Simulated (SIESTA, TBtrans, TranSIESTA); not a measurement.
# Transport through Os chain with one bond drawn out by 0.3 Å, first of a series, part 4 of 5

Aim: the trend of the conductance over a series that starts from Os chain with one bond drawn out by 0.3 Å. The current runs along the third cell vector; the first and last atoms are layers of the leads.

SIESTA 5.4.2, TranSIESTA 5.4.2 and TBtrans 5.4.2; LDA, numerical atomic orbitals (SZP), PseudoDojo norm-conserving files converted to PSML; Green functions with half-infinite leads (the session's first sound run).

So far, transmission at the Fermi level: step 4 (transmission at zero bias, case stretch 0.3 Å) 5.31; step 8 (another cell, case stretch 0.7 Å) 2.80; step 10 (another cell, case stretch 0.7 Å, bias 0.5 V) 2.47; step 11 (another cell, case stretch 1.2 Å) 1.15; step 13 (another cell, case stretch 1.2 Å, bias 0.5 V) 1.11.

### Step 14. Transmission at zero bias, case stretch 1.8 Å

Level of this step: LDA, numerical atomic orbitals (SZP), PseudoDojo norm-conserving files converted to PSML; open system by non-equilibrium Green functions (TBtrans).

Changed here: stretch 1.8 Å. The self-consistent run for this step, of the same form as before, is left out; it ended after 36 cycles with 0.032 electron out of balance.

TBT.fdf

```
TS.Voltage 0 eV
%block TBT.k
  1 0 0 0.0
  0 1 0 0.0
  0 0 1 0.0
%endblock TBT.k
%block TBT.Contour.line
  from -2.0125 eV to 2.0125 eV
  delta 0.025 eV
  method mid-rule
%endblock TBT.Contour.line
TBT.T.Bulk true
TBT.DOS.Gf true
TBT.T.Eig 3
TBT.Elecs.Eta 0.0001 eV
TBT.DOS.A true
TBT.Current.Orb true
%include DEV.fdf
```

The run is started by

```console
> OMP_NUM_THREADS=1 mpirun -n 4 tbtrans TBT.fdf > s3.tbt0.out
```

What it wrote:

```text
[set-up: chosen lines alone; mixer, timer, moment and ruler lines and repeats of a warning are left out throughout]
                           *  WELCOME TO TBtrans  *
reinit: Reading from file TBT.fdf
reinit: System Label: DEV
tbt: Number of transport k-points = 1
tbt: Electronic temperature (reference)             =  300.0000 K
tbt: No applied bias
tbt:           >> Electrodes <<
tbt: >> Left
tbt:   Chemical shift                               =    0.000000 eV
tbt:   Electronic temperature                       =  300.000000 K
[...]
tbt:   Chemical shift                               =    0.000000 eV
tbt:   Electronic temperature                       =  300.000000 K
tbt:   Electrode self-energy imaginary Eta          =  0.1000E-03 eV
ts:              >> TBtrans contour <<
 Left principal cell is perfect!
 Right principal cell is perfect!
Region (4): [A]-device
  [ 5 -- 8 ]
  [ 1 -- 4 ]
  [ 5 -- 7 ]
  [ 9 -- 12 ]
  [ 6 -- 8 ]
Region (3): [TRI] device region
tbt: [memory] sum of electrode and sparse: 523.672 kB
tbt: Estimated file size of DEV.TBT.nc: 1.276 MB
[...]
Currents (ensure entire Fermi function window):
Left -> Right, V [V] / I [A]:  0.00000     V /  0.00000     A
Left -> Right, V [V] / P [W]:  0.00000     V /  0.00000     W
```

The job ended after 1.3 s (4 MPI ranks of Arm Neoverse V2, shared host; peak memory 0.2 GiB).

The conductance is 0.586 G0, 0.11 times that of the case stretch 0.3 Å. The largest eigenchannels at the Fermi level pass 0.57, 0.0075 and 0.0075.

### Step 15. The open system under bias, case stretch 1.8 Å, bias 0.5 V

This step: LDA, numerical atomic orbitals (SZP), PseudoDojo norm-conserving files converted to PSML; open system by non-equilibrium Green functions (TranSIESTA 5.4.2).

At this level the bias starts from its own zero-bias density: 0.5 V.

DEV.fdf

```
SystemLabel DEV
NumberOfAtoms 12
NumberOfSpecies 1
%block ChemicalSpeciesLabel
  1 76 Os
%endblock ChemicalSpeciesLabel
LatticeConstant 1.0 Ang
%block LatticeVectors
  9.000000 0.000000 0.000000
  0.000000 9.000000 0.000000
  0.000000 0.000000 29.160000
%endblock LatticeVectors
AtomicCoordinatesFormat Ang
%block AtomicCoordinatesAndAtomicSpecies
  4.500000 4.500000 1.140000 1
  4.500000 4.500000 3.420000 1
  4.500000 4.500000 5.700000 1
  4.500000 4.500000 7.980000 1
  4.500000 4.500000 10.260000 1
  4.500000 4.500000 12.540000 1
  4.500000 4.500000 16.620000 1
  4.500000 4.500000 18.900000 1
  4.500000 4.500000 21.180000 1
  4.500000 4.500000 23.460000 1
  4.500000 4.500000 25.740000 1
  4.500000 4.500000 28.020000 1
%endblock AtomicCoordinatesAndAtomicSpecies
XC.Functional LDA
XC.Authors PW92
PAO.BasisSize SZP
PAO.EnergyShift 0.01 Ry
PAO.SplitNorm 0.15
Mesh.Cutoff 300 Ry
ElectronicTemperature 300 K
Spin non-polarized
MaxSCFIterations 120
SCF.MustConverge true
SCF.DM.Tolerance 0.002
SCF.H.Tolerance 0.03 eV
TS.SCF.DM.Tolerance 0.0001
TS.SCF.H.Tolerance 3.675e-04 Ry
SCF.Mixer.Method Pulay
SCF.Mixer.Weight 0.1
SCF.Mixer.History 4
WriteMullikenPop 1
%block kgrid.MonkhorstPack
  1 0 0 0.0
  0 1 0 0.0
  0 0 6 0.0
%endblock kgrid.MonkhorstPack
%block TS.Elecs
  Left
  Right
%endblock TS.Elecs
%block TS.Elec.Left
  HS ELEC.TSHS
  DM-init bulk
  chemical-potential Left
  semi-inf-direction -A3
  electrode-position 1
  bulk true
  Eta 0.0001 eV
  Out-of-core true
  tbt.Out-of-core false
%endblock TS.Elec.Left
%block TS.Elec.Right
  HS ELEC.TSHS
  DM-init bulk
  chemical-potential Right
  semi-inf-direction +A3
  electrode-position end -1
  bulk true
  Eta 0.0001 eV
  Out-of-core true
  tbt.Out-of-core false
%endblock TS.Elec.Right
%block TS.ChemPots
  Left
  Right
%endblock TS.ChemPots
%block TS.ChemPot.Left
  mu V/2
  contour.eq
    begin
      C-Left
      T-Left
    end
%endblock TS.ChemPot.Left
%block TS.Contour.C-Left
  part circle
  from -110.0 eV + V/2 to -10 kT + V/2
  points 40
  method g-legendre
%endblock TS.Contour.C-Left
%block TS.Contour.T-Left
  part tail
  from prev to inf
  points 10
  method g-fermi
%endblock TS.Contour.T-Left
%block TS.ChemPot.Right
  mu -V/2
  contour.eq
    begin
      C-Right
      T-Right
    end
%endblock TS.ChemPot.Right
%block TS.Contour.C-Right
  part circle
  from -110.0 eV - V/2 to -10 kT - V/2
  points 40
  method g-legendre
%endblock TS.Contour.C-Right
%block TS.Contour.T-Right
  part tail
  from prev to inf
  points 10
  method g-fermi
%endblock TS.Contour.T-Right
TS.Elecs.Neglect.Principal true
TS.Contours.Eq.Pole 2.5 eV
%block TS.Contours.nEq
  neq
%endblock TS.Contours.nEq
%block TS.Contour.nEq.neq
  part line
  from -|V|/2 - 5 kT to |V|/2 + 5 kT
  delta 0.02 eV
  method mid-rule
%endblock TS.Contour.nEq.neq
SaveElectrostaticPotential true
DM.UseSaveDM true
SolutionMethod transiesta
TS.Voltage 0.5 eV
TS.SCF.dQ.Converge false
TS.Contours.nEq.Eta 0.005 eV
```

The run is started by

```console
> OMP_NUM_THREADS=1 mpirun -n 4 siesta DEV.fdf > s3.scf0.5.out
```

What it wrote:

```text
[...]
initatomlists: Number of atoms, orbitals, and projectors:     12   156   384
siesta: k-grid: Number of k-points = 4
ts: Voltage                                         =    0.5000 Volts
Attempting to read DM, EDM from TSDE file... Succeeded...
InitMesh: MESH = 96 x 96 x 320 = 2949120
[...]
iscf     Eharris(eV)        E_KS(eV)     FreeEng(eV)     dDmax    Ef(eV) dHmax(eV)
[...]
ts-scf:   61   -40341.201410   -40341.203184   -40341.203184  0.000274 -3.427842  0.005933
ts-q:    62.847    62.910     1.138    62.910     1.134  0.301E-01
[...]
ts-q:    62.848    62.910     1.138    62.910     1.134  0.314E-01
ts-scf:   64   -40341.204628   -40341.204666   -40341.204666  0.000053 -3.427842  0.002392
[...]
SCF Convergence by DM+H criterion
max |DM_out - DM_in|         :     0.0000529954
max |H_out - H_in|      (eV) :     0.0023924050
     Q(TS) - Q(dev)          :     0.0313740634
SCF cycle converged after 64 iterations
Total charge                  [Q]  :    192.03137
Excess charge                [dQ]  :  3.13741E-02
siesta:         Total =  -32965.036483
siesta:         Fermi =      -3.427842
dhscf: Vacuum level (max, mean) =    0.256215   -0.054795 eV
Job completed
```

The job ended after 21 s (4 MPI ranks; peak memory 0.94 GiB).

The open region is not held to a fixed charge; it ends 0.031 electron over neutrality, which can shift levels.

### Step 16. Transmission and current under bias, case stretch 1.8 Å, bias 0.5 V

This step: LDA, numerical atomic orbitals (SZP), PseudoDojo norm-conserving files converted to PSML; open system by non-equilibrium Green functions (TBtrans 5.4.2).

TBT.fdf: that of step 14 with these lines changed.

```diff
@@ -1,2 +1,2 @@
-TS.Voltage 0 eV
+TS.Voltage 0.5 eV
 %block TBT.k
```

The run is started by

```console
> OMP_NUM_THREADS=1 mpirun -n 4 tbtrans TBT.fdf > s3.tbt0.5.out
```

What it wrote:

```text
[set-up: chosen lines alone; mixer, timer, moment and ruler lines and repeats of a warning are left out throughout]
                           *  WELCOME TO TBtrans  *
reinit: Reading from file TBT.fdf
reinit: System Label: DEV
tbt: Number of transport k-points = 1
tbt: Electronic temperature (reference)             =  300.0000 K
tbt: Voltage                                        =    0.5000 Volts
tbt:           >> Electrodes <<
tbt: >> Left
tbt:   Chemical shift                               =    0.250000 eV
tbt:   Electronic temperature                       =  300.000000 K
[...]
tbt:   Chemical shift                               =   -0.250000 eV
tbt:   Electronic temperature                       =  300.000000 K
tbt:   Electrode self-energy imaginary Eta          =  0.1000E-03 eV
ts:              >> TBtrans contour <<
 Left principal cell is perfect!
 Right principal cell is perfect!
Region (4): [A]-device
  [ 5 -- 8 ]
  [ 1 -- 4 ]
  [ 5 -- 7 ]
  [ 9 -- 12 ]
  [ 6 -- 8 ]
Region (3): [TRI] device region
tbt: [memory] sum of electrode and sparse: 523.672 kB
tbt: Estimated file size of DEV.TBT.nc: 1.276 MB
[...]
Currents (ensure entire Fermi function window):
Left -> Right, V [V] / I [A]: 0.500000     V / 0.113072E-04 A
Left -> Right, V [V] / P [W]: 0.500000     V / -.277188E-05 W
```

Wall time 1.3 s (4 MPI ranks); peak memory 0.2 GiB.

The current is 22.6 μA for both spins, so I/V is 0.584 G0. TBtrans prints one spin, half of that. By hand: Landauer's sum over the window from -0.25 to 0.25 eV: T at five even points is 0.552, 0.569, 0.584, 0.599, 0.614, Simpson's rule gives a mean of 0.584, and I ≈ 77.48 µS × 0.584 × 0.5 V = 22.6 μA, with sharp Fermi edges.

### Step 17. Transmission at zero bias, case stretch 2.5 Å

Changed here: stretch 2.5 Å. The self-consistent run for this step, of the same form as before, is left out; it ended after 35 cycles with 0.030 electron out of balance.

TBT.fdf: that of step 16 with these lines changed.

```diff
@@ -1,2 +1,2 @@
-TS.Voltage 0.5 eV
+TS.Voltage 0 eV
 %block TBT.k
```

The run is started by

```console
> OMP_NUM_THREADS=1 mpirun -n 4 tbtrans TBT.fdf > s4.tbt0.out
```

What it wrote:

```text
[set-up: chosen lines alone; mixer, timer, moment and ruler lines and repeats of a warning are left out throughout]
                           *  WELCOME TO TBtrans  *
reinit: Reading from file TBT.fdf
reinit: System Label: DEV
tbt: Number of transport k-points = 1
tbt: Electronic temperature (reference)             =  300.0000 K
tbt: No applied bias
tbt:           >> Electrodes <<
tbt: >> Left
tbt:   Chemical shift                               =    0.000000 eV
tbt:   Electronic temperature                       =  300.000000 K
[...]
tbt:   Chemical shift                               =    0.000000 eV
tbt:   Electronic temperature                       =  300.000000 K
tbt:   Electrode self-energy imaginary Eta          =  0.1000E-03 eV
ts:              >> TBtrans contour <<
 Left principal cell is perfect!
 Right principal cell is perfect!
Region (4): [A]-device
  [ 5 -- 8 ]
  [ 1 -- 4 ]
  [ 5 -- 6 ]
  [ 9 -- 12 ]
  [ 7 -- 8 ]
Region (4): [TRI] device region
tbt: [memory] sum of electrode and sparse: 506.750 kB
tbt: Estimated file size of DEV.TBT.nc: 1.101 MB
[...]
Currents (ensure entire Fermi function window):
Left -> Right, V [V] / I [A]:  0.00000     V /  0.00000     A
Left -> Right, V [V] / P [W]:  0.00000     V /  0.00000     W
```

The job ended after 1.3 s (4 MPI ranks; peak memory 0.21 GiB).

The conductance is 0.173 G0, 0.033 times that of the case stretch 0.3 Å. At the Fermi level one eigenchannel carries it, with T = 0.17. The thermopower is negative, since T(E) rises through the Fermi level.

### Step 18. The open system under bias, case stretch 2.5 Å, bias 0.5 V

This step: LDA, numerical atomic orbitals (SZP), PseudoDojo norm-conserving files converted to PSML; open system by non-equilibrium Green functions (TranSIESTA 5.4.2).

At this level the bias starts from its own zero-bias density: 0.5 V.

DEV.fdf: that of step 15 with these lines changed.

```diff
@@ -10,3 +10,3 @@
   0.000000 9.000000 0.000000
-  0.000000 0.000000 29.160000
+  0.000000 0.000000 29.860000
 %endblock LatticeVectors
@@ -20,8 +20,8 @@
   4.500000 4.500000 12.540000 1
-  4.500000 4.500000 16.620000 1
-  4.500000 4.500000 18.900000 1
-  4.500000 4.500000 21.180000 1
-  4.500000 4.500000 23.460000 1
-  4.500000 4.500000 25.740000 1
-  4.500000 4.500000 28.020000 1
+  4.500000 4.500000 17.320000 1
+  4.500000 4.500000 19.600000 1
+  4.500000 4.500000 21.880000 1
+  4.500000 4.500000 24.160000 1
+  4.500000 4.500000 26.440000 1
+  4.500000 4.500000 28.720000 1
 %endblock AtomicCoordinatesAndAtomicSpecies
```

The run is started by

```console
> OMP_NUM_THREADS=1 mpirun -n 4 siesta DEV.fdf > s4.scf0.5.out
```

What it wrote:

```text
[...]
initatomlists: Number of atoms, orbitals, and projectors:     12   156   384
siesta: k-grid: Number of k-points = 4
ts: Voltage                                         =    0.5000 Volts
Attempting to read DM, EDM from TSDE file... Succeeded...
InitMesh: MESH = 96 x 96 x 320 = 2949120
[...]
iscf     Eharris(eV)        E_KS(eV)     FreeEng(eV)     dDmax    Ef(eV) dHmax(eV)
[...]
ts-scf:   51   -40340.618827   -40340.618176   -40340.618176  0.000107 -3.421386  0.005289
ts-q:    62.836    62.910     1.142    62.910     1.140  0.287E-01
[...]
ts-q:    62.837    62.910     1.142    62.910     1.140  0.293E-01
ts-scf:   54   -40340.618129   -40340.618097   -40340.618097  0.000068 -3.421386  0.001147
[...]
SCF Convergence by DM+H criterion
max |DM_out - DM_in|         :     0.0000677519
max |H_out - H_in|      (eV) :     0.0011474869
     Q(TS) - Q(dev)          :     0.0293286294
SCF cycle converged after 54 iterations
Total charge                  [Q]  :    192.02933
Excess charge                [dQ]  :  2.93286E-02
siesta:         Total =  -32964.449913
siesta:         Fermi =      -3.421386
dhscf: Vacuum level (max, mean) =    0.256533   -0.096379 eV
Job completed
```

Elapsed: 18 s, on 4 MPI ranks; peak memory 1 GiB.

The open region is not held to a fixed charge; it ends 0.029 electron over neutrality, which is small.

### Step 19. Transmission and current under bias, case stretch 2.5 Å, bias 0.5 V

This step: LDA, numerical atomic orbitals (SZP), PseudoDojo norm-conserving files converted to PSML; open system by non-equilibrium Green functions (TBtrans 5.4.2).

TBT.fdf: that of step 17 with these lines changed.

```diff
@@ -1,2 +1,2 @@
-TS.Voltage 0 eV
+TS.Voltage 0.5 eV
 %block TBT.k
```

The run is started by

```console
> OMP_NUM_THREADS=1 mpirun -n 4 tbtrans TBT.fdf > s4.tbt0.5.out
```

What it wrote:

```text
[set-up: chosen lines alone; mixer, timer, moment and ruler lines and repeats of a warning are left out throughout]
                           *  WELCOME TO TBtrans  *
reinit: Reading from file TBT.fdf
reinit: System Label: DEV
tbt: Number of transport k-points = 1
tbt: Electronic temperature (reference)             =  300.0000 K
tbt: Voltage                                        =    0.5000 Volts
tbt:           >> Electrodes <<
tbt: >> Left
tbt:   Chemical shift                               =    0.250000 eV
tbt:   Electronic temperature                       =  300.000000 K
[...]
tbt:   Chemical shift                               =   -0.250000 eV
tbt:   Electronic temperature                       =  300.000000 K
tbt:   Electrode self-energy imaginary Eta          =  0.1000E-03 eV
ts:              >> TBtrans contour <<
 Left principal cell is perfect!
 Right principal cell is perfect!
Region (4): [A]-device
  [ 5 -- 8 ]
  [ 1 -- 4 ]
  [ 5 -- 6 ]
  [ 9 -- 12 ]
  [ 7 -- 8 ]
Region (4): [TRI] device region
tbt: [memory] sum of electrode and sparse: 506.750 kB
tbt: Estimated file size of DEV.TBT.nc: 1.101 MB
[...]
Currents (ensure entire Fermi function window):
Left -> Right, V [V] / I [A]: 0.500000     V / 0.333097E-05 A
Left -> Right, V [V] / P [W]: 0.500000     V / -.811772E-06 W
```

Wall time 1.3 s (4 MPI ranks); peak memory 0.21 GiB.

The current is 6.66 μA for both spins, so I/V is 0.172 G0. TBtrans prints one spin, half of that. By hand: Landauer's sum over the window from -0.25 to 0.25 eV: T at five even points is 0.159, 0.166, 0.172, 0.178, 0.183, Simpson's rule gives a mean of 0.172, and I ≈ 77.48 µS × 0.172 × 0.5 V = 6.66 μA, with sharp Fermi edges.

### Step 20. Transmission at zero bias, case stretch 3.2 Å

Changed here: stretch 3.2 Å. The self-consistent run for this step, of the same form as before, is left out; it ended after 35 cycles with 0.028 electron out of balance.

TBT.fdf: that of step 19 with these lines changed.

```diff
@@ -1,2 +1,2 @@
-TS.Voltage 0.5 eV
+TS.Voltage 0 eV
 %block TBT.k
```

The run is started by

```console
> OMP_NUM_THREADS=1 mpirun -n 4 tbtrans TBT.fdf > s5.tbt0.out
```

What it wrote:

```text
[set-up: chosen lines alone; mixer, timer, moment and ruler lines and repeats of a warning are left out throughout]
                           *  WELCOME TO TBtrans  *
reinit: Reading from file TBT.fdf
reinit: System Label: DEV
tbt: Number of transport k-points = 1
tbt: Electronic temperature (reference)             =  300.0000 K
tbt: No applied bias
tbt:           >> Electrodes <<
tbt: >> Left
tbt:   Chemical shift                               =    0.000000 eV
tbt:   Electronic temperature                       =  300.000000 K
[...]
tbt:   Chemical shift                               =    0.000000 eV
tbt:   Electronic temperature                       =  300.000000 K
tbt:   Electrode self-energy imaginary Eta          =  0.1000E-03 eV
ts:              >> TBtrans contour <<
 Left principal cell is perfect!
 Right principal cell is perfect!
Region (4): [A]-device
  [ 5 -- 8 ]
  [ 1 -- 4 ]
  [ 5 -- 6 ]
  [ 9 -- 12 ]
  [ 7 -- 8 ]
Region (4): [TRI] device region
tbt: [memory] sum of electrode and sparse: 501.773 kB
tbt: Estimated file size of DEV.TBT.nc: 1.040 MB
[...]
Currents (ensure entire Fermi function window):
Left -> Right, V [V] / I [A]:  0.00000     V /  0.00000     A
Left -> Right, V [V] / P [W]:  0.00000     V /  0.00000     W
```

It took 1.3 s on 4 MPI ranks; peak memory 0.21 GiB.

The conductance is 0.0229 G0, 0.0043 times that of the case stretch 0.3 Å. At the Fermi level one eigenchannel carries it, with T = 0.023. The thermopower is negative, since T(E) rises through the Fermi level. By hand: Mott's formula S = −(π²k²T/3e) d ln T/dE has the factor 7.33 µV/K × eV at 300 K; T(−0.05 eV) = 0.02275 and T(+0.05 eV) = 0.02310 give a slope of 0.156 per eV and S ≈ -1.14 µV/K, against -1.15 from the full integral.

### Step 21. Comparing the runs

Results by setting:

```tsv
case	conductance (G₀)	thermopower (μV/K)
stretch 0.3 Å	5.301	-0.8565
stretch 0.7 Å	2.784	-2.054
stretch 1.2 Å	1.149	-1.234
stretch 1.8 Å	0.5856	-1.509
stretch 2.5 Å	0.1735	-1.888
stretch 3.2 Å	0.02293	-1.147
```

The runs together. The transmission by energy, zero at the Fermi level:

```tsv
energy (eV)	stretch 0.3 Å	stretch 0.7 Å	stretch 1.2 Å	stretch 1.8 Å	stretch 2.5 Å	stretch 3.2 Å
-2.000	2.57	1.24	0.659	0.221	0.0385	0.00313
-1.800	2.75	1.33	0.713	0.261	0.0505	0.00467
-1.600	2.90	1.42	0.762	0.301	0.0629	0.00635
-1.400	3.03	1.51	0.811	0.341	0.0763	0.00826
-1.200	3.44	1.67	0.863	0.382	0.0908	0.0104
-1.000	3.68	1.76	0.908	0.423	0.106	0.0128
-0.800	3.88	1.87	0.953	0.462	0.122	0.0154
-0.600	4.17	2.00	0.997	0.498	0.137	0.0179
-0.400	4.57	2.17	1.04	0.531	0.151	0.0201
-0.200	5.03	2.45	1.09	0.560	0.164	0.0219
0.000	5.31	2.80	1.15	0.586	0.174	0.0229
0.050	5.33	2.83	1.16	0.592	0.176	0.0231
0.075	5.33	2.82	1.16	0.595	0.177	0.0232
0.200	5.21	2.57	1.15	0.608	0.182	0.0233
0.400	3.98	2.25	1.16	0.630	0.188	0.0232
0.600	3.57	2.22	1.18	0.654	0.195	0.0227
0.800	3.52	2.20	1.21	0.679	0.202	0.0221
1.000	3.42	2.17	1.23	0.706	0.209	0.0215
1.200	3.23	2.14	1.26	0.731	0.216	0.0206
1.400	2.82	2.12	1.28	0.736	0.204	0.0163
1.600	2.82	2.15	1.33	0.811	0.250	0.0213
1.800	2.83	2.19	1.37	0.874	0.296	0.0268
2.000	2.84	2.24	1.41	0.931	0.345	0.0333
```

[end of part 4 of 5]

[Logs are printed without paths, hosts, clocks, repeated set-up lines and the standing remarks that a program may print on its own settings, such as how far it seeks lower states.]

[Hosts, paths, dates, database ids (printed as entryN), source tags and the programs' standing remarks are cut or masked in the printed files.]

[The hand estimate by Mott's formula is printed only where it lies within 25 % of the full integral.]
